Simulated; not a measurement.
## SnH2C (chair-type functionalised monolayer): the gap up the ladder of methods

Which level of theory is worth its cost for the gap of SnH2C (chair-type functionalised monolayer)?

Calculated with an electronic-structure code; density functionals, hybrids and G0W0, plane waves, PAW.

## Step 1: Set-up

The cell holds 4 atoms: 1 C, 1 Sn and 2 H. Its edges and angles: a = 3.605 Å, b = 3.605 Å, c = 30.200 Å, α = 90.0°, β = 90.0°, γ = 120.0°. Vacuum lies along c.

The structure was relaxed with PBE. The runs that relaxed it are not among those shown. The Coulomb interaction is cut off across the vacuum.

## Step 2: PBE on the 6×6×1 mesh

The cheap functional maps the bands first; the places of the edges decide which points the dearer methods must see.

This step: DFT, PBE, plane waves, PAW; PAW set soft_1.

The input, input.yaml:

```yaml
crystal:
  lattice:
    - [3.6052135561, 0.0, 0.0]
    - [-1.8026067781, 3.1222065257, 0.0]
    - [0.0, 0.0, 30.2]
  atoms:
    - { symbol: C, position: [0.3333333333, 0.6666666667, 0.5214790811] }
    - { symbol: Sn, position: [0.6666666667, 0.3333333333, 0.4994250545] }
    - { symbol: H, position: [0.3333333333, 0.6666666667, 0.5579564169] }
    - { symbol: H, position: [0.6666666667, 0.3333333333, 0.4420435831] }
  periodic: [true, true, false]
kpoints:
  mp_grid: { grid: [6, 6, 1] }
  band_path:
    path:
      - [0, 0, 0]
      - [0.5, 0, 0]
      - [0.3333333333333, 0.3333333333333, 0]
      - [0, 0, 0]
    npoints: 10
hamiltonian:
  xc: pbe
  pseudopotentials: { kind: paw, paw: { folder: soft_1 } }
scf:
  occupations: { method: fermi_dirac, width: 0.02 }
  n_extra_bands: 5
output:
  eigenvalues: true
  forces: true
  stress: true
  write_density: true
  write_potential: true
  elf: true
  volumetric_format: npy
```

On the command line:

```sh
$ dft run input.yaml --threads 4 --pin off --max-ram 17510MiB --backend cpu --events-out ev --progress --plain --runs-dir out
```

Numbers of over 12 decimals in the logs are rounded to 6 here.

Log:

```text
scf.n_extra_bands = 5 over 10 filled bands (N_el = 20.0): the run solves 15 bands
Engine: dft, aarch64-unknown-linux-gnu
Pseudopotentials: kind: paw
Pseudopotential: C, paw, valence charge 4, recommended cutoff 420 eV (normal), soft_1/C.paw
Pseudopotential: Sn, paw, valence charge 14, recommended cutoff 420 eV (normal), soft_1/Sn.paw
Pseudopotential: H, paw, valence charge 1, recommended cutoff 420 eV (normal), soft_1/H.paw
Functional definition: PBE
  parameter kappa = 0.804
  parameter beta = 0.066725
  exchange = pbe_x(kappa = kappa, mu = beta*pi^2/3)
  correlation = pbe_c(beta = beta)
Crystal: 4 atoms, lattice volume = 339.938 Å³
Basis set: ecut = 420 eV, 6557 PW (Γ), exchange–correlation on 50×50×432 points (8 copies of the dense FFT grid, shifted against one another)
Bands: 15, of which v1, the nominal top of the filled ones, is band 10 counted from 1 (9 counted from 0)
Symmetry: 6 space group operations
Space group: P3m1 (ITA 156), of the structure as read, at distance tolerance 7.0e-5 Å
k-points: 7 of 36 (time reversal used)
Non-local potential: C, projectors of the file, l = 0: 2, l = 1: 2, l = 2: 1
Non-local potential: Sn, projectors of the file, l = 0: 2, l = 1: 2, l = 2: 2, l = 3: 1
Non-local potential: H, projectors of the file, l = 0: 2, l = 1: 1
PAW form: soft (Blöchl's): semilocal exchange-correlation on the pseudo side does not see the compensation charge
PAW one-centre angular grid: C, 110 points (default); XC on 64 Gauss nodes
PAW one-centre angular grid: Sn, 590 points (default); XC on 64 Gauss nodes
PAW one-centre angular grid: H, 110 points (default); XC on 64 Gauss nodes
Initial density: superposition of atomic densities (neutral atoms: chi_scale 0, normalization atom)
Initial wavefunctions: pseudopotential atomic-orbital guess
Functional: x = pbe(κ = 0.804, μ = 0.219515), c = pbe(β = 0.066725)
SCF iter   1: F=—  HF=-6308.277735 eV  |F-HF|=—  |Δ(HF+E_count)|=         —  Δρ=4.23e-2  dr2=9.16e0  ethr=3.10e-3  ⟨swp⟩=12.3  Hψ=953  notcnv=0
preconditioner: auto → none  [insulator: Δε(μ)=3.742 eV  Ē_g=18.667 eV  σ=0.020 eV  W_gap=1.00  n_scr=16 (ndim 8)  ℏωp=9.0 eV  f_vac=0.783  D(μ)=0.00/eV (n_scr^D=0)  ε∞_Penn≈1.2]
SCF iter   2: F=—  HF=-6306.413217 eV  |F-HF|=—  |Δ(HF+E_count)|=    1.86e0  Δρ=2.59e-2  dr2=3.33e0  ethr=3.10e-3  ⟨swp⟩=5.9  Hψ=402  notcnv=0  defer=7
SCF iter   3: F=—  HF=-6305.738587 eV  |F-HF|=—  |Δ(HF+E_count)|=   6.75e-1  Δρ=8.39e-3  dr2=4.98e-1  ethr=3.10e-3  ⟨swp⟩=4.9  Hψ=332  notcnv=0  defer=7
SCF iter   4: F=—  HF=-6305.641528 eV  |F-HF|=—  |Δ(HF+E_count)|=   9.71e-2  Δρ=4.31e-3  dr2=6.72e-2  ethr=2.49e-3  ⟨swp⟩=3.7  Hψ=242  notcnv=0  defer=6
SCF iter   5: F=—  HF=-6305.628161 eV  |F-HF|=—  |Δ(HF+E_count)|=   1.34e-2  Δρ=1.35e-3  dr2=5.27e-3  ethr=3.36e-4  ⟨swp⟩=4.3  Hψ=192  notcnv=0  defer=7
SCF iter   6: F=—  HF=-6305.627928 eV  |F-HF|=—  |Δ(HF+E_count)|=   2.33e-4  Δρ=2.56e-4  dr2=9.64e-5  ethr=2.63e-5  ⟨swp⟩=3.4  Hψ=232  notcnv=0  defer=7
SCF iter   7: F=—  HF=-6305.628075 eV  |F-HF|=—  |Δ(HF+E_count)|=   1.47e-4  Δρ=7.76e-5  dr2=8.94e-6  ethr=4.82e-7  ⟨swp⟩=3.0  Hψ=198  notcnv=0  defer=7
SCF iter   8: F=—  HF=-6305.628085 eV  |F-HF|=—  |Δ(HF+E_count)|=   9.68e-6  Δρ=1.04e-5  dr2=5.09e-7  ethr=4.47e-8  ⟨swp⟩=2.7  Hψ=171  notcnv=0  defer=7
SCF iter   9: F=-6305.628085 eV  HF=-6305.628085 eV  |F-HF|=2.15e-9  |Δ(HF+E_count)|=   1.39e-9  Δρ=2.56e-6  dr2=2.42e-8  ethr=5.00e-10  ⟨swp⟩=25.1  Hψ=1283  notcnv=0
SCF 1 converged in 9 iterations: F = -6305.628085 eV  dr2 = 2.42e-8
[...]
NSCF: frozen V_eff on 31 k-points
WARN: The output density's exchange-correlation potential varies sharply where the density is thin. Do not read a vacuum level from v_tot or v_xc, or from such a field of the output density. On a cell that repeats whose density bears no net charge and no dipole along the vacuum's axis use v_es (v_loc + v_h of the components); under efield.dipole_correction with no amplitude use v_es + v_field, which holds any externa [...]
SCF converged after 9 iterations
Free energy (F): -6305.628085 eV
Harris-Foulkes:  -6305.628085 eV  (|F-HF|=2.15e-9)
Internal energy: -6305.628085 eV  (E = F + TS)
E sigma→0 (E₀):  -6305.628085 eV
Fermi energy:    -3.822341 eV
--- Per-component energies (eV) ---
  E_band       = -352.202923
  E_kinetic    = 280.331835
  E_local      = -22663.651915  (includes V_loc(G=0)·N_el)
  E_nonlocal   = 169.675865
  E_hartree    = 11178.117807
  E_xc         = -189.168609
  E_vxc        = -159.283756  (∫ρ·V_xc dr)
  E_paw        = -4472.473475  (= ΣΔE_a)
  E_vpaw       = -335.514874  (= ΣTr[D̂ρ^β])
  E_aug_tail   = -0.001720  (compensation charges beyond the density's cutoff)
  E_ewald      = 9391.542128
  E_smearing   = -0.000000  (= −TS)
  E_closure    = -0.000000  (closes the sum)
  Σ components = -6305.628085   (vs F -6305.628085, Δ=0.00e0)
--- Forces (eV/Å), atoms counted from 1 ---
  atom   1  C      0.00000000     0.00000000    -0.00163767
  atom   2  Sn    -0.00000000    -0.00000000     0.00153635
  atom   3  H     -0.00000000    -0.00000000     0.00073157
  atom   4  H      0.00000000     0.00000000    -0.00067439
  max |Σ_I F_I| component: 4.41e-5 eV/Å
--- 2D stress c σ (N/m, compression-positive) ---
       -0.005236      -0.000000       0.000000
       -0.000000      -0.005236       0.000000
        0.000000       0.000000       0.000000
  P = ½ c Tr σ = -0.0052 N/m
--- Band table (eV; the first three rows and the last of 7) ---
  k-point 0: bands = [... 6 lower, -11.6384, -7.2255, -4.9086, -4.9086, -2.7499, -1.0765 (-1.0781°), -0.2755, -0.0971, ... 1 higher]
  k-point 1: bands = [... 6 lower, -11.4990, -7.2448, -6.5981, -5.3748, -1.6458 (-1.6458°), -0.6231 (-0.6246°), 0.0707, 0.1962, ... 1 higher]
  k-point 2: bands = [... 6 lower, -11.4217, -8.6963, -7.1566, -6.1307, -1.4753, 0.0181 (0.0181°), 0.3713 (0.3711°), 1.2948, ... 1 higher]
  k-point 6: bands = [... 6 lower, -11.6433, -8.8273, -8.5146, -7.1683, -0.0972, 0.8181, 1.0333, 1.7833, ... 1 higher]
  ° read free of the cell's end (the report's vacuum.weakly_bound_levels)
```

Elapsed: 4.1 s, on 4 threads of Arm Neoverse V1, shared host; peak memory 0.53 GiB; 15 s of CPU time.

The column dr2 measures how far the density is from self-consistency, as an energy; F and HF (Harris–Foulkes) agree once it is small.

Numbers from this step:

```yaml
filled_bands: 10
gap: 2.159 eV
valence_top_at: Γ
conduction_bottom_at: Γ
least_direct_gap: 2.159 eV
cell_height: 30.20 Å
thickness_between_outer_atoms: 3.501 Å
ionisation_potential_top_face: 4.208 eV
electron_affinity_top_face: 2.050 eV
```

The gap is direct, at Γ.

## Step 3: PBE+SOC on the 9×9×1 mesh

The many-body steps leave out spin-orbit coupling, so its effect is taken from a two-component run, with twice the bands.

This step: DFT, PBE with spin-orbit coupling, plane waves, PAW; PAW set soft_1.

input.yaml, as its differences from that of step 2:

```diff
@@ -12,3 +12,3 @@
 kpoints:
-  mp_grid: { grid: [6, 6, 1] }
+  mp_grid: { grid: [9, 9, 1] }
   band_path:
@@ -22,6 +22,9 @@
   xc: pbe
-  pseudopotentials: { kind: paw, paw: { folder: soft_1 } }
+  pseudopotentials: { kind: paw_fr, paw: { folder: soft_1 } }
 scf:
-  occupations: { method: fermi_dirac, width: 0.02 }
-  n_extra_bands: 5
+  occupations: { method: fixed }
+  n_extra_bands: 10
+magnetization:
+  noncollinear: true
+  spin_orbit: true
 output:
@@ -30,5 +33 @@
   stress: true
-  write_density: true
-  write_potential: true
-  elf: true
-  volumetric_format: npy
```

Log:

```text
[...]
non-collinear run that drives no moment, with spin-orbit: no starting moment large enough to seed its density (crystal.atoms[].spin), no starting occupations that ask for one, no magnetisation constraint and no magnetic field, so the semilocal B_xc is pinned to zero
Crystal: 4 atoms, lattice volume = 339.938 Å³
Basis set: ecut = 420 eV, 6557 PW (Γ), exchange–correlation on 50×50×432 points (8 copies of the dense FFT grid, shifted against one another)
Bands: 30, of which v1, the nominal top of the filled ones, is band 20 counted from 1 (19 counted from 0)
Symmetry: 6 space group operations + 6 with time reversal
[...]
k-points: 12 of 81 (time reversal used)
Projection manifold: j_resolved (fully-relativistic pseudo-atomic orbitals)
[...]
atom   3  H     -0.00000000    -0.00000000     0.00005220
  atom   4  H      0.00000000     0.00000000     0.00925789
  max |Σ_I F_I| component: 9.84e-5 eV/Å
--- 2D stress c σ (N/m, compression-positive) ---
       -0.017947      -0.000000       0.000000
        0.000000      -0.017947       0.000000
        0.000000       0.000000       0.000000
  P = ½ c Tr σ = -0.0179 N/m
--- Band table (eV; the first three rows and the last of 12) ---
  k-point 0: bands = [... 16 lower, -4.9655, -4.9655, -4.8732, -4.8732, -2.7505, -2.7505, -1.0772 (-1.0788°), -1.0772 (-1.0788°), ... 6 higher]
  k-point 1: bands = [... 16 lower, -5.9279, -5.8262, -5.1482, -5.1376, -2.0719 (-2.0719°), -2.0341 (-2.0341°), -0.8562 (-0.8579°), -0.8536 (-0.8554°), ... 6 higher]
  k-point 2: bands = [... 16 lower, -7.0963, -7.0230, -5.6532, -5.6440, -1.4245 (-1.4245°), -1.4083 (-1.4083°), -0.4018 (-0.4024°), -0.3999 (-0.4006°), ... 6 higher]
  k-point 11: bands = [... 16 lower, -8.6313, -8.4248, -7.1717, -7.1630, -0.1241, -0.0702, 0.8112, 0.8192, ... 6 higher]
  ° read free of the cell's end (the report's vacuum.weakly_bound_levels)
[key lines of the parts left out:]
SCF converged after 9 iterations
Magnetization: |M| = 0.0000 μB,  M = (+0.0000, +0.0000, +0.0000) μB
Free energy (F): -6307.778466 eV
Fermi energy:    -4.873213 eV
```

Wall time 28 s (4 threads); peak memory 1.2 GiB.

This step gave:

```yaml
filled_bands: 20
gap: 2.123 eV
valence_top_at: Γ
conduction_bottom_at: Γ
least_direct_gap: 2.123 eV
cell_height: 30.20 Å
thickness_between_outer_atoms: 3.501 Å
ionisation_potential_top_face: 4.176 eV
electron_affinity_top_face: 2.053 eV
```

The gap stands −0.04 eV against PBE.

## Step 4: r2SCAN on the 9×9×1 mesh

The meta-GGA depends on the orbitals through the kinetic-energy density, which usually opens the gap somewhat.

This step: DFT, r2SCAN, plane waves, PAW; PAW set soft_1.

input.yaml, the sections that differ from step 3:

```yaml
kpoints:
  mp_grid: { grid: [9, 9, 1] }
  band_path:
    path: [[0.0, 0.0, 0.0], [0.5, 0.0, 0.0], [0.3333333333, 0.3333333333, 0.0]]
    npoints: 1
hamiltonian:
  xc: r2scan
  pseudopotentials: { kind: paw, paw: { folder: soft_1 } }
scf:
  occupations: { method: fixed }
  n_extra_bands: 5
# crystal, output: as in step 3
# magnetization: removed
```

Log:

```text
[...]
Crystal: 4 atoms, lattice volume = 339.938 Å³
Basis set: ecut = 500 eV, 8739 PW (Γ), exchange–correlation on 108×108×900 points (64 copies of the dense FFT grid, shifted against one another)
Bands: 15, of which v1, the nominal top of the filled ones, is band 10 counted from 1 (9 counted from 0)
Symmetry: 6 space group operations
[...]
k-point 1: bands = [... 6 lower, -12.0040, -7.5370, -6.0488, -5.3056, -1.8392 (-1.8392°), -0.5334 (-0.5598°), 0.0269, 0.5471, ... 1 higher]
  k-point 2: bands = [... 6 lower, -11.8458, -7.8473, -7.3292, -5.8353, -1.1666 (-1.1666°), -0.0409 (-0.0511°), 0.4277, 0.6105, ... 1 higher]
  k-point 11: bands = [... 6 lower, -11.9886, -9.1955, -8.8041, -7.4803, 0.0880, 1.1477, 1.3021, 2.1454, ... 1 higher]
  ° read free of the cell's end (the report's vacuum.weakly_bound_levels)
[key lines of the parts left out:]
SCF converged after 9 iterations
Free energy (F): -6320.967535 eV
Fermi energy:    -5.066660 eV
P = ½ c Tr σ = -0.9809 N/m
```

Wall time 8.9 s (4 threads); peak memory 1.1 GiB; 33 s of CPU time.

Numbers from this step:

```
gap                             : 2.479 eV
valence top at                  : Γ
conduction bottom at            : Γ
least direct gap                : 2.479 eV
ionisation potential (top face) : 4.352 eV
electron affinity (top face)    : 1.873 eV
```

The gap stands +0.32 eV against PBE.

## Step 5: HSE06 on the 6×6×1 mesh

The screened hybrid is the usual rung above semilocal functionals: a quarter of exact exchange, cut off beyond a few ångström.

This step: DFT, HSE06, plane waves, PAW; PAW set soft_1.

input.yaml, as its differences from that of step 4:

```diff
@@ -12,3 +12,3 @@
 kpoints:
-  mp_grid: { grid: [9, 9, 1] }
+  mp_grid: { grid: [6, 6, 1] }
   band_path:
@@ -17,3 +17,3 @@
 hamiltonian:
-  xc: r2scan
+  xc: hse06
   pseudopotentials: { kind: paw, paw: { folder: soft_1 } }
@@ -22,5 +22,8 @@
   n_extra_bands: 5
+  convergence: { dr2_threshold: 1.0e-10 }
 output:
   eigenvalues: true
-  forces: true
-  stress: true
+  write_density: true
+  write_potential: true
+  elf: true
+  volumetric_format: npy
```

Log:

```text
[...]
davidson cushion auto → on  (no smearing: the cushion is to keep the highest requested band from converging to the state above it; pin scf.eigensolver.cushion to override)
Crystal: 4 atoms, lattice volume = 339.938 Å³
Basis set: ecut = 420 eV, 6557 PW (Γ)
Bands: 15, of which v1, the nominal top of the filled ones, is band 10 counted from 1 (9 counted from 0)
Symmetry: 6 space group operations
[...]
k-points: 7 of 36 (time reversal used)
[...]
k-point 0: bands = [... 6 lower, -12.8069, -8.0325, -5.4037, -5.4037, -2.3593, -0.9047, -0.2623, 0.1356, ... 1 higher]
  k-point 1: bands = [... 6 lower, -12.6502, -8.0566, -7.2118, -5.9152, -1.2818, -0.3579, 0.1471, 0.4346, ... 1 higher]
  k-point 2: bands = [... 6 lower, -12.5356, -9.5914, -7.9409, -6.7491, -1.0896, 0.4046, 0.7287, 1.3506, ... 1 higher]
  k-point 6: bands = [... 6 lower, -12.7117, -9.8023, -9.3429, -7.9351, 0.2883, 1.4298, 1.4902, 2.4648, ... 1 higher]
  the weakly bound empty levels are not read free of the cell's end (exact_exchange)
[key lines of the parts left out:]
Free energy (F): -6309.872047 eV
Fermi energy:    -5.403746 eV
```

Elapsed: 73 s, on 4 threads; peak memory 4.2 GiB; 4.6 min of CPU time.

This step gave:

```yaml
gap: 3.044 eV
valence_top_at: Γ
conduction_bottom_at: Γ
least_direct_gap: 3.044 eV
ionisation_potential_top_face: 4.690 eV
electron_affinity_top_face: 1.645 eV
```

The gap stands +0.89 eV against PBE.

## Step 6: PBE0 on the 6×6×1 mesh

PBE0 keeps its quarter of exact exchange at all distances, which suits crystals with ε∞ near 4 best.

This step: DFT, PBE0, plane waves, PAW; PAW set soft_1.

input.yaml, as its differences from that of step 5:

```diff
@@ -17,3 +17,3 @@
 hamiltonian:
-  xc: hse06
+  xc: pbe0
   pseudopotentials: { kind: paw, paw: { folder: soft_1 } }
@@ -22,8 +22,3 @@
   n_extra_bands: 5
-  convergence: { dr2_threshold: 1.0e-10 }
 output:
   eigenvalues: true
-  write_density: true
-  write_potential: true
-  elf: true
-  volumetric_format: npy
```

Log:

```text
[...]
Crystal: 4 atoms, lattice volume = 339.938 Å³
Basis set: ecut = 420 eV, 6557 PW (Γ)
Bands: 15, of which v1, the nominal top of the filled ones, is band 10 counted from 1 (9 counted from 0)
Symmetry: 6 space group operations
[...]
k-points: 7 of 36 (time reversal used)
[...]
k-point 0: bands = [... 6 lower, -13.2324, -8.4324, -5.7596, -5.7596, -2.0319, -0.7331, -0.1645, 0.3908, ... 1 higher]
  k-point 1: bands = [... 6 lower, -13.0739, -8.4535, -7.5957, -6.2783, -0.9653, -0.1722, 0.2778, 0.7062, ... 1 higher]
  k-point 2: bands = [... 6 lower, -12.9578, -10.0002, -8.3384, -7.1236, -0.7425, 0.6890, 1.0368, 1.4331, ... 1 higher]
  k-point 6: bands = [... 6 lower, -13.1367, -10.2055, -9.7579, -8.3310, 0.6465, 1.8042, 1.8588, 2.8475, ... 1 higher]
  the weakly bound empty levels are not read free of the cell's end (exact_exchange)
[key lines of the parts left out:]
Free energy (F): -6309.195333 eV
Fermi energy:    -5.759575 eV
```

Elapsed: 75 s, on 4 threads; peak memory 4.2 GiB.

This step gave:

| Property | Result |
| --- | --- |
| gap | 3.728 eV |
| valence top at | Γ |
| conduction bottom at | Γ |
| least direct gap | 3.728 eV |
| ionisation potential (top face) | 5.045 eV |
| electron affinity (top face) | 1.317 eV |

The gap stands +1.57 eV against PBE.

(Part 1 of 2 ends here.)

[Paths, hosts, dates, memory and timing lines, banners, echoed tables and standing remarks are left out of the program output.]

[Logs are printed without paths, hosts, clocks, repeated set-up lines and the standing remarks that a program may print on its own settings, such as how far it seeks lower states.]

[Runs of the session that timed out or met a known fault of the program may be left out.]

[Cells called generated may have been cut or substituted from an entry of the Crystallography Open Database or the Materials Project.]

[Hosts, paths, dates, database ids (printed as entryN), source tags and the programs' standing remarks are cut or masked in the printed files.]
